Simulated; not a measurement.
# NaCl (Fm-3m), small polaron or free hole

Question: is an added hole in NaCl (Fm-3m) a free carrier or a small polaron? The trial puts it on one Cl atom. The model is a cell of 128 host atoms; several levels of theory are compared, with their cost.

Main program and level: unnamed code; plane-wave PAW DFT, PBE0 form with 0.391 exact exchange; relaxation of all atoms of a supercell at fixed charge in a uniform background; PAW set soft_1.

In doubt: the hybrid run may have settled on a false gap or state (step 2), so the values of those runs are not to be relied on; a hybrid run on one k-point (step 2), which bears on gaps, levels and energies.

## 1. The structure

The cell holds 128 atoms: 64 Na and 64 Cl. Cell: a = 15.845 Å, b = 15.845 Å, c = 15.845 Å, α = 60.0°, β = 60.0°, γ = 60.0°. It derives from NaCl (space group Fm-3m). Nearest the centre at fractional (0.375, 0.625, 0.375): Cl52 at 0.00 Å, Na61 at 3.00 Å, Na91 at 3.00 Å, Na85 at 3.00 Å, Na83 at 3.00 Å, Na59 at 3.00 Å, Na53 at 3.00 Å, Cl22 at 3.96 Å. The cell carries charge +1.

Screening for the image-charge correction: ε∞ = 2.56, ε0 = 6.02, computed on the host (DFPT, PBEsol).

The cell's shortest repeat is 15.8 Å.

The centre named in tables marks the trial (one Cl atom), and distances without another origin count from it. The distances above are those of the displaced start.

## 2. Relaxation with the hole, PBE0 (α = 0.391)

A share of exact exchange removes much of the self-interaction that would spread the carrier over the cell. Its share α is set to 1/ε∞ of the host. A carrier doesn't trap itself from the perfect lattice, where equivalent sites compete, so the atoms around the trial site start displaced and the spin starts there. The total moment is locked to that of one carrier.

Contents of qp1_M1_trap.hrelax_smeared/input.yaml:

```yaml
crystal:
  lattice:
    - [0.0, 11.2038409, 11.2038409]
    - [11.2038409, 0.0, 11.2038409]
    - [11.2038409, 11.2038409, 0.0]
  atoms:
    - { symbol: Na, position: [0.0, 0.0, 0.0] }
    - { symbol: Cl, position: [0.125, 0.125, 0.125] }
[... 11 atom lines left out ...]
    - { symbol: Cl, position: [0.125, 0.375, 0.625] }
[... 5 atom lines left out ...]
    - { symbol: Cl, position: [0.125, 0.625, 0.375] }
[... 1 atom line left out ...]
    - { symbol: Cl, position: [0.125, 0.625, 0.625] }
[... 3 atom lines left out ...]
    - { symbol: Cl, position: [0.125, 0.875, 0.125] }
[... 1 atom line left out ...]
    - { symbol: Cl, position: [0.125, 0.875, 0.375] }
    - { symbol: Na, position: [0.0, 0.75, 0.5] }
    - { symbol: Cl, position: [0.125, 0.875, 0.625] }
[... 2 atom lines left out ...]
    - { symbol: Na, position: [0.25, 0.0, 0.0] }
[... 1 atom line left out ...]
    - { symbol: Na, position: [0.25, 0.0, 0.25] }
[... 8 atom lines left out ...]
    - { symbol: Cl, position: [0.375, 0.375, 0.375] }
    - { symbol: Na, position: [0.25, 0.25, 0.5] }
    - { symbol: Cl, position: [0.375, 0.375, 0.625] }
    - { symbol: Na, position: [0.25, 0.25, 0.75] }
[... 2 atom lines left out ...]
    - { symbol: Cl, position: [0.375, 0.625, 0.125] }
    - { symbol: Na, position: [0.25, 0.5, 0.25] }
    - { symbol: Cl, position: [0.375, 0.625, 0.375], spin: 1.0 }
    - { symbol: Na, position: [0.241074, 0.491074, 0.508926] }
    - { symbol: Cl, position: [0.375, 0.625, 0.625] }
    - { symbol: Na, position: [0.25, 0.5, 0.75] }
[... 2 atom lines left out ...]
    - { symbol: Cl, position: [0.375, 0.875, 0.125] }
    - { symbol: Na, position: [0.241074, 0.758926, 0.241074] }
    - { symbol: Cl, position: [0.375, 0.875, 0.375] }
    - { symbol: Na, position: [0.241074, 0.758926, 0.508926] }
[... 3 atom lines left out ...]
    - { symbol: Na, position: [0.5, 0.0, 0.0] }
[... 1 atom line left out ...]
    - { symbol: Na, position: [0.5, 0.0, 0.25] }
[... 6 atom lines left out ...]
    - { symbol: Cl, position: [0.625, 0.375, 0.125] }
    - { symbol: Na, position: [0.5, 0.25, 0.25] }
    - { symbol: Cl, position: [0.625, 0.375, 0.375] }
    - { symbol: Na, position: [0.5, 0.25, 0.5] }
    - { symbol: Cl, position: [0.625, 0.375, 0.625] }
    - { symbol: Na, position: [0.5, 0.25, 0.75] }
[... 2 atom lines left out ...]
    - { symbol: Cl, position: [0.625, 0.625, 0.125] }
    - { symbol: Na, position: [0.508926, 0.491074, 0.241074] }
    - { symbol: Cl, position: [0.625, 0.625, 0.375] }
    - { symbol: Na, position: [0.508926, 0.491074, 0.508926] }
[... 1 atom line left out ...]
    - { symbol: Na, position: [0.5, 0.5, 0.75] }
[... 1 atom line left out ...]
    - { symbol: Na, position: [0.5, 0.75, 0.0] }
    - { symbol: Cl, position: [0.625, 0.875, 0.125] }
    - { symbol: Na, position: [0.508926, 0.758926, 0.241074] }
[... 1 atom line left out ...]
    - { symbol: Na, position: [0.5, 0.75, 0.5] }
[... 15 atom lines left out ...]
    - { symbol: Na, position: [0.75, 0.25, 0.5] }
[... 3 atom lines left out ...]
    - { symbol: Na, position: [0.75, 0.5, 0.0] }
[... 1 atom line left out ...]
    - { symbol: Na, position: [0.75, 0.5, 0.25] }
[... 1 atom line left out ...]
    - { symbol: Na, position: [0.75, 0.5, 0.5] }
[... 3 atom lines left out ...]
    - { symbol: Na, position: [0.75, 0.75, 0.0] }
[... 6 atom lines left out ...]
    - { symbol: Cl, position: [0.875, 0.875, 0.875] }
  host:
    repeats: [4, 4, 4]
    atoms:
      - { symbol: Na, position: [0.0, 0.0, 0.0] }
      - { symbol: Cl, position: [0.5, 0.5, 0.5] }
total_charge: 1
basis:
  ecutwfc: 420
  xc_grid: 2
hamiltonian:
  xc: { preset: pbe0, exx: 0.391 }
  pseudopotentials: { kind: paw, paw: { folder: soft_1 } }
kpoints:
  mp_grid: { grid: [1, 1, 1] }
magnetization:
  spin_polarized: true
  initial_magnetization: 1
  spin_locking: { lock_magnetization: hard }
scf:
  occupations: { method: fermi_dirac, width: 0.01 }
  max_iter: 100
output:
  forces: true
  charged_corrections:
    epsilon: 2.56
    static_epsilon: 6.02
    defect_position: [0.375, 0.625, 0.375]
relax:
  f_tol: 0.03
  max_steps: 45
  random_displacement: { amplitude: 0.02, seed: 6362 }
checkpoint:
  write: "../qp1_M1_trap.hrelax_smeared.run"
  compress: false
  write_wavefunctions: true
  write_every: 100000
```

Command:

```console
> dft run input.yaml --threads 32 --pin off --max-ram 84787MiB --backend cuda --events-out ev --progress --plain --runs-dir out --max-vram 78GiB
```

Numbers of over 12 decimals in the logs are rounded to 6 here.

What it wrote:

```text
[... repeated set-up lines and file paths are left out, and long positions are rounded to six places ...]
Engine: dft, aarch64-unknown-linux-gnu
Pseudopotentials: kind: paw
Pseudopotential: Na, paw, valence charge 9, recommended cutoff 420 eV (normal), soft_1/Na.paw
Pseudopotential: Cl, paw, valence charge 7, recommended cutoff 420 eV (normal), soft_1/Cl.paw
Functional definition: unnamed
  parameter a_1 = 0.391
  exchange = (1 - a_1)*pbe_x + a_1*exact_x
  correlation = pbe_c
[...]
Crystal: 128 atoms, lattice volume = 2812.748 Å³
Basis set: ecut = 420 eV, 55009 PW (Γ), exchange–correlation on 216×216×216 points (8 copies of the dense FFT grid, shifted against one another)
Bands: 640, of which v1, the nominal top of the filled ones, is band 512 counted from 1 (511 counted from 0)
Symmetry: 1 space group operations
k-points: 1
Non-local potential: Na, projectors of the file, l = 0: 3, l = 1: 2, l = 2: 1
Non-local potential: Cl, projectors of the file, l = 0: 2, l = 1: 2, l = 2: 1
PAW form: soft (Blöchl's): semilocal exchange-correlation on the pseudo side does not see the compensation charge
PAW frozen core: Na, regenerated for the run's functional, and the local potential with it (the file was generated under x = pbe(κ = 0.804, μ = 0.219515), c = pbe(β = 0.066725))
PAW frozen core: Cl, regenerated for the run's functional, and the local potential with it (the file was generated under x = pbe(κ = 0.804, μ = 0.219515), c = pbe(β = 0.066725))
PAW one-centre angular grid: Na, 110 points (default); XC on 64 Gauss nodes
PAW one-centre angular grid: Cl, 110 points (default); XC on 64 Gauss nodes
Initial density: superposition of atomic densities (chi_scale 0.1, normalization cell, long waves kept (reshape's long-wave potential 0.07 eV rms))
Starting moments: Σ|m| = 1 μB on 1 of 128 sites
Initial wavefunctions: pseudopotential atomic-orbital guess
[...]
Functional: x = pbe(κ = 0.804, μ = 0.219515), c = pbe(β = 0.066725), warm-up for x = 0.609 pbe(κ = 0.804, μ = 0.219515) + 0.391 exact, c = pbe(β = 0.066725)
iter 1 solved again at ethr=1.28e-2 eV; its pass at ethr=1.00e-1 eV (dr2=1.31e2 eV) is discarded
SCF iter   1: F=—  HF=-164517.084467 eV  |Δ(HF+E_count)|=         —  Δρ=3.76e-2 (↑3.76e-2 ↓3.75e-2)  dr2=1.31e2  dr2_m=1.80e-2  M=1.000 μB ∫|m|=1.026 μB  Hψ=8308  reapply=2
preconditioner: auto → none  [insulator: Δε(μ)=3.085 eV  Ē_g=11.483 eV  σ=0.010 eV  W_gap=0.53  n_scr=560 (ndim 8)  ℏωp=15.8 eV  f_vac=0.000  D(μ)=61.96/eV (n_scr^D=338)]
SCF iter   2: F=—  HF=-164465.923342 eV  |Δ(HF+E_count)|=    5.12e1  Δρ=1.93e-2 (↑1.87e-2 ↓1.93e-2)  dr2=3.54e1  dr2_m=2.20e-1  M=1.000 μB ∫|m|=1.086 μB  Hψ=2800
[...]
SCF iter  25: F=-164451.628706 eV  HF=-164451.628706 eV  |Δ(HF+E_count)|=  8.73e-11  Δρ=6.04e-8 (↑3.72e-8 ↓6.04e-8)  dr2=1.48e-10  dr2_m=4.60e-11  M=1.000 μB ∫|m|=1.029 μB sched 1.00e-12)  Hψ=2383
SCF 1 converged in 25 iterations: F = -164451.628706 eV  dr2 = 1.48e-10
  greatest PAW one-centre occupation: 0.999 electrons in one spin orbital (limit 2), on the Na atom at site 52 (counted from 0), in its partial waves of l = 0
the semilocal start has a gap of 0.002 eV: under exact exchange another state, often on complex orbitals, can lie lower than the one that it leads to. A single point with scf.lower_state_search: full and scf.eigensolver.gamma_real: false can look for it
[...]
Starting moments: Σ|m| = 1 μB on 1 of 128 sites; this step starts from the density that it was given
[...]
Frozen-core exchange: fock
[...]
spin=Collinear: Kerker preconditioning applied to the charge; magnetization (m = ρ↑ − ρ↓) channel mixes plain (no charge-response kernel on spin).
[...]
SCF 2 converged in 16 iterations: F = -164581.883227 eV  dr2 = 5.76e-8
  Residual-converged pass: ⟨swp⟩=2.0  Hψ=1772  notcnv=0  max |occ|·‖R‖ = 6.5e-6 eV (tolerance 6.7e-6 eV)  dr2=5.74e-8  dr2_m=7.78e-11  dr2_onsite=1.20e-9  max |Δocc| = 6.1e-12
hybrid outer 1: dexx = +5.504e-1 eV, tail = 3.00e0 eV
[...]
SCF 3 converged in 8 iterations: F = -164582.630756 eV  dr2 = 5.27e-8
[...]
hybrid outer 2: dexx = +1.070e-1 eV, tail = 1.19e-1 eV, Δε = 3.68e-1 eV (about 2.53e-1 eV left of the loop's levels), ΔF = 4.76e-2 eV/Å (tail 2.51e-1)
[...]
hybrid outer 8: dexx = +1.057e-1 eV, tail = inf eV, Δε = 2.70e-2 eV (about 4.20e-2 eV left of the loop's levels), ΔF = 2.69e-2 eV/Å (tail inf)
[...]
hybrid outer 2: dexx = +2.585e-3 eV, tail = 1.02e-3 eV, Δε = 3.99e-2 eV (about 6.84e-3 eV left of the loop's levels), ΔF = 5.62e-1 eV/Å (tail 3.46e-1)
[...]
relax step   2: F+E_penalty+E_count = -164583.14111818 eV  Δ(F+E_penalty+E_count) = -2.624e-1 eV  max|allowed force component| = 8.574e-2 eV/Å  Δτ_max = 0.1276 Å  (48 SCF iters, dr2 threshold 3.56e-6 eV, accepted)
[... the SCF cycles and remarks between the steps are left out from here to the last step ...]
relax step   3: F+E_penalty+E_count = -164583.16977901 eV  Δ(F+E_penalty+E_count) = -2.866e-2 eV  max|allowed force component| = 2.517e-2 eV/Å  Δτ_max = 0.0549 Å  (33 SCF iters, accepted)
[...]
SCF 30 converged in 3 iterations: F = -164583.175002 eV  dr2 = 2.05e-11
[...]
hybrid outer 4: dexx = +1.296e-6 eV, tail = 9.09e-8 eV, Δε = 1.42e-4 eV (about 8.25e-5 eV left of the loop's levels), ΔF = 3.37e-3 eV/Å (tail 3.80e-3)
[...]
hybrid outer 1: dexx = +1.006e1 eV, tail = 4.90e0 eV
[...]
hybrid outer 2: dexx = +8.860e-3 eV, tail = 1.46e-4 eV, Δε = 6.16e-2 eV (about 3.09e-3 eV left of the loop's levels), ΔF = 2.70e0 eV/Å (tail 5.43e-1)
[...]
hybrid outer 3: dexx = +1.304e-6 eV, tail = 1.90e-7 eV, Δε = 8.28e-4 eV (about 6.94e-5 eV left of the loop's levels), ΔF = 2.92e-2 eV/Å (tail 1.86e-2)
[...]
hybrid outer 1: dexx = +9.344e0 eV, tail = 4.17e0 eV
[...]
hybrid outer 2: dexx = +1.622e-4 eV, tail = 1.12e-5 eV, Δε = 5.47e-3 eV (about 3.37e-4 eV left of the loop's levels), ΔF = 2.64e-1 eV/Å (tail 1.50e-1)
[...]
hybrid outer 3: dexx = +2.270e-8 eV, tail = 3.06e-8 eV, Δε = 3.19e-5 eV (about 8.05e-6 eV left of the loop's levels), ΔF = 5.82e-3 eV/Å (tail 3.11e-3)
[...]
SCF 60 converged in 2 iterations: F = -164583.650816 eV  dr2 = 5.22e-9
[...]
hybrid outer 1: dexx = +1.448e-10 eV, tail = 1.25e-8 eV
[...]
SCF iter   1: F=—  HF=-164583.650816 eV  |Δ(HF+E_count)|=         —  Δρ=3.67e-7 (↑3.57e-7 ↓3.67e-7)  dr2=5.09e-9  dr2_m=4.32e-10  M=1.000 μB ∫|m|=1.130 μB sched 6.10e-12)  Hψ=5348  reapply=4
SCF iter   2: F=-164583.650816 eV  HF=-164583.650816 eV  |Δ(HF+E_count)|=   1.92e-9  Δρ=2.47e-7 (↑2.40e-7 ↓2.47e-7)  dr2=2.18e-9  dr2_m=2.30e-10  M=1.000 μB ∫|m|=1.130 μB sched 1.00e-12)  Hψ=2319
SCF 61 converged in 2 iterations: F = -164583.650816 eV  dr2 = 2.18e-9
[...]
hybrid outer 2: dexx = +3.694e-11 eV, tail = 5.36e-9 eV, Δε = 4.24e-6 eV (about 2.10e-5 eV left of the loop's levels), ΔF = 3.45e-5 eV/Å (tail 1.43e-3)
[...]
relax step  14: F+E_penalty+E_count = -164583.65081608 eV  Δ(F+E_penalty+E_count) = -2.037e-9 eV  max|allowed force component| = 2.587e-2 eV/Å  Δτ_max = 0.0000 Å  (4 SCF iters, accepted)
hybrid SCF converged: 2 outer / 4 inner (+0 warm-up), last move |dexx| = 3.69e-11 eV, tail = 5.36e-9 eV
Magnetization: 1.0000 μB (512.0000 up, 511.0000 down)
Absolute magnetization: 1.1316 μB (∫|ρ↑−ρ↓|, with the PAW one-centre terms)
Spin contamination: 0.0068 ħ² per cell (⟨S²⟩ above its minimum at these occupations)
Per-site moments (μB) at R_I (Å): [(2.709026426818647e-8, 1.150771), (2.491088147500413e-5, 1.148082), (-8.687544840036656e-6, 1.145722), [... 6 left out ...]
Free energy (F): -164583.650816 eV
Harris-Foulkes:  -164583.650816 eV  (|F-HF|=1.75e-9)
Internal energy: -164583.650816 eV  (E = F + TS)
E sigma→0 (E₀):  -164583.650816 eV
Fermi energy:    0.879766 (↑ 3.266985, ↓ 0.876283) eV
--- Per-component energies (eV) ---
  E_band       = -19389.871730
  E_kinetic    = 17151.606978
  E_local      = -107211.089183  (includes V_loc(G=0)·N_el)
  E_nonlocal   = 19830.576731
  E_hartree    = 36290.303051
  E_xc         = -5968.633972
  E_vxc        = -6803.337089  (∫ρ·V_xc dr)
  E_exx        = -6522.507338  (= α·E_x^exact, valence–valence)
  E_paw        = -57915.303764  (= ΣΔE_a)
  E_vpaw       = -1893.228520  (= ΣTr[D̂ρ^β])
  E_aug_tail   = 0.008021  (compensation charges beyond the density's cutoff)
  E_ewald      = -60224.987360
  E_core_change = -13.623984  (= ΣΔE_core)
  E_smearing   = -0.000000  (= −TS)
  E_closure    = 0.000004  (closes the sum)
  E_deformation_potential = 10.210779  (in the stress; not in F)
  Σ components = -164583.650816   (vs F -164583.650816, Δ=2.91e-11)
--- Forces (eV/Å), atoms counted from 1 ---
  atom   1  Na     0.00150083    -0.00094709    -0.00157177
  atom   2  Cl     0.00066513    -0.00029243    -0.00030923
  [... 4 atoms left out ...]
  [... 122 more lines of this table ...]
  max |Σ_I F_I| component: 1.23e-4 eV/Å
--- Charged-cell corrections in eV (Makov–Payne, q = +1.000 e, ε = 6.020) ---
  F (periodic)     = -164583.650816  (uncorrected; the corrections below are reported, never added to it)
  E_corr1          = +0.244712  (monopole, q²α_M/2εL)
  F Makov-Payne    = -164583.406104  (F + E_corr1; no measured alignment; for a localised charge, not one spread in a band: unchecked)
  no potential alignment in this run, which stands beside a crystal: run the host's input off dft write-host-input, and read the two finished runs by dft place-levels (neither reads a slab, a wire or a sheet, whose cell leaves a vacuum)
--- Band table (eV) ---
  k-point 0 ↑: bands = ["-55.9686", "-55.9671", "-55.9668", "-55.9667", "-55.9235", "-55.9223", "-55.8872", "-55.8860", "-55.8857", [... rest cut ...]
  k-point 0 ↓: bands = ["-55.9684", "-55.9669", "-55.9666", "-55.9664", "-55.9245", "-55.9233", "-55.8874", "-55.8863", "-55.8859", [... rest cut ...]
  guard bands above this table: 59 of the run's 640 bands. The solve was not asked for them (output.publish_guard_bands: true or output.eigenvalues: true publishes all)
--- Relaxed structure (14 steps of the walk, 14 accepted, 0 SCFs on fresh bases) ---
  F+E_penalty+E_count = -164583.65081608 eV   max|allowed force component| = 2.587e-2 eV/Å
  atoms:
    - { symbol: Na, position: [-0.000930, 0.000139, 0.000773] }
    - { symbol: Cl, position: [0.125062, 0.126714, 0.123639] }
    [... 4 atoms left out ...]
  [... 122 more lines of this table ...]
```

The job ended after 9.7 min (1 × NVIDIA GB200 with 32 threads of Arm Neoverse V2, shared host; peak memory 4 GiB).

Relaxation path:

```
step  energy less that of the first step (eV)  largest force component (eV/Å)
   1                                   0.0000                          0.2386
   2                                  -0.2624                          0.0857
   3                                  -0.2911                          0.0252
   4                                  -0.2963                          0.0239
   5                                  -0.3028                          0.0498
   6                                  -0.3333                          0.2624
   7                                  -0.4148                          0.4592
   8                                  -0.5014                          0.2897
   9                                  -0.6625                          0.4690
  10                                  -0.6751                          0.2601
  11                                  -0.7557                          0.1561
  12                                  -0.7676                          0.1175
  13                                  -0.7721                          0.0258
  14                                  -0.7721                          0.0259
```

The atoms that moved most (Å, from the sites as typed, ahead of the random displacement):

```
atom      dx      dy      dz  length
Cl52   0.469  -0.003  -0.473   0.666
Cl22  -0.467  -0.003   0.469   0.662
Na61   0.094   0.000   0.302   0.317
Na53  -0.298   0.000  -0.100   0.314
Na31   0.172   0.000   0.027   0.174
Na23  -0.029  -0.001  -0.170   0.173
Na85   0.047  -0.102  -0.049   0.122
Na59   0.047   0.101  -0.049   0.122
```

The moves above count from the input, in which the atoms at the trial site were already displaced.

The atoms nearest to the centre after the run:

```
atom  distance (Å)
Cl52         0.665
Na85         2.900
Na59         2.901
Na83         2.971
Na91         2.974
Na61         3.110
Na53         3.114
Cl22         3.298
```

Among the atoms that came to bonding distance: Cl22–Cl52 2.63 Å (from 3.96).

Largest moments: 0.42 μB on Cl22, 0.42 μB on Cl52 and 0.00 μB on Cl120. The sizes of the moments in the atoms' spheres add to about 0.9 μB, shared by 2.1 atoms in effect, 98 % of it within 3.2 Å of the largest: the carrier is localised at or next to the trial site.

## 3. The states that it is compared with

Its energy has a meaning only beside the cell without the carrier and the carrier left in the undistorted cell, under the same functional.

Times on 1 × NVIDIA GB200 with 32 threads of Arm Neoverse V2, shared host:

```
charge        start                          kind  largest moment on one atom (μB)  time
     0  ideal sites                    relaxation                                -  16 s
    +1  ideal sites  single point, state in doubt                             0.01  35 s
```

Distances from Cl22, which holds the largest moment, without and with the hole:

```
atom  without (Å)  with (Å)  change (Å)
Cl52         3.96      2.63       -1.33
Na61         2.80      2.74       -0.06
Na53         2.80      2.74       -0.06
Na55         2.80      2.96        0.16
Na31         2.80      3.47        0.67
Na23         2.80      3.47        0.67
Na29         2.80      2.96        0.16
```

The hole binds Cl22 and Cl52 into a pair, 3.96 Å apart without it and 2.63 Å with it.

(Continued in part 2 of 2.)

[Logs are printed without paths, hosts, clocks, repeated set-up lines and the standing remarks that a program may print on its own settings, such as how far it seeks lower states.]

[Hosts, paths, dates, database ids (printed as entryN), source tags and the programs' standing remarks are cut or masked in the printed files.]

[For some hosts the program warned that the k-mesh of the response run may be too coarse for force constants and the static dielectric constant; such warnings are not shown here.]
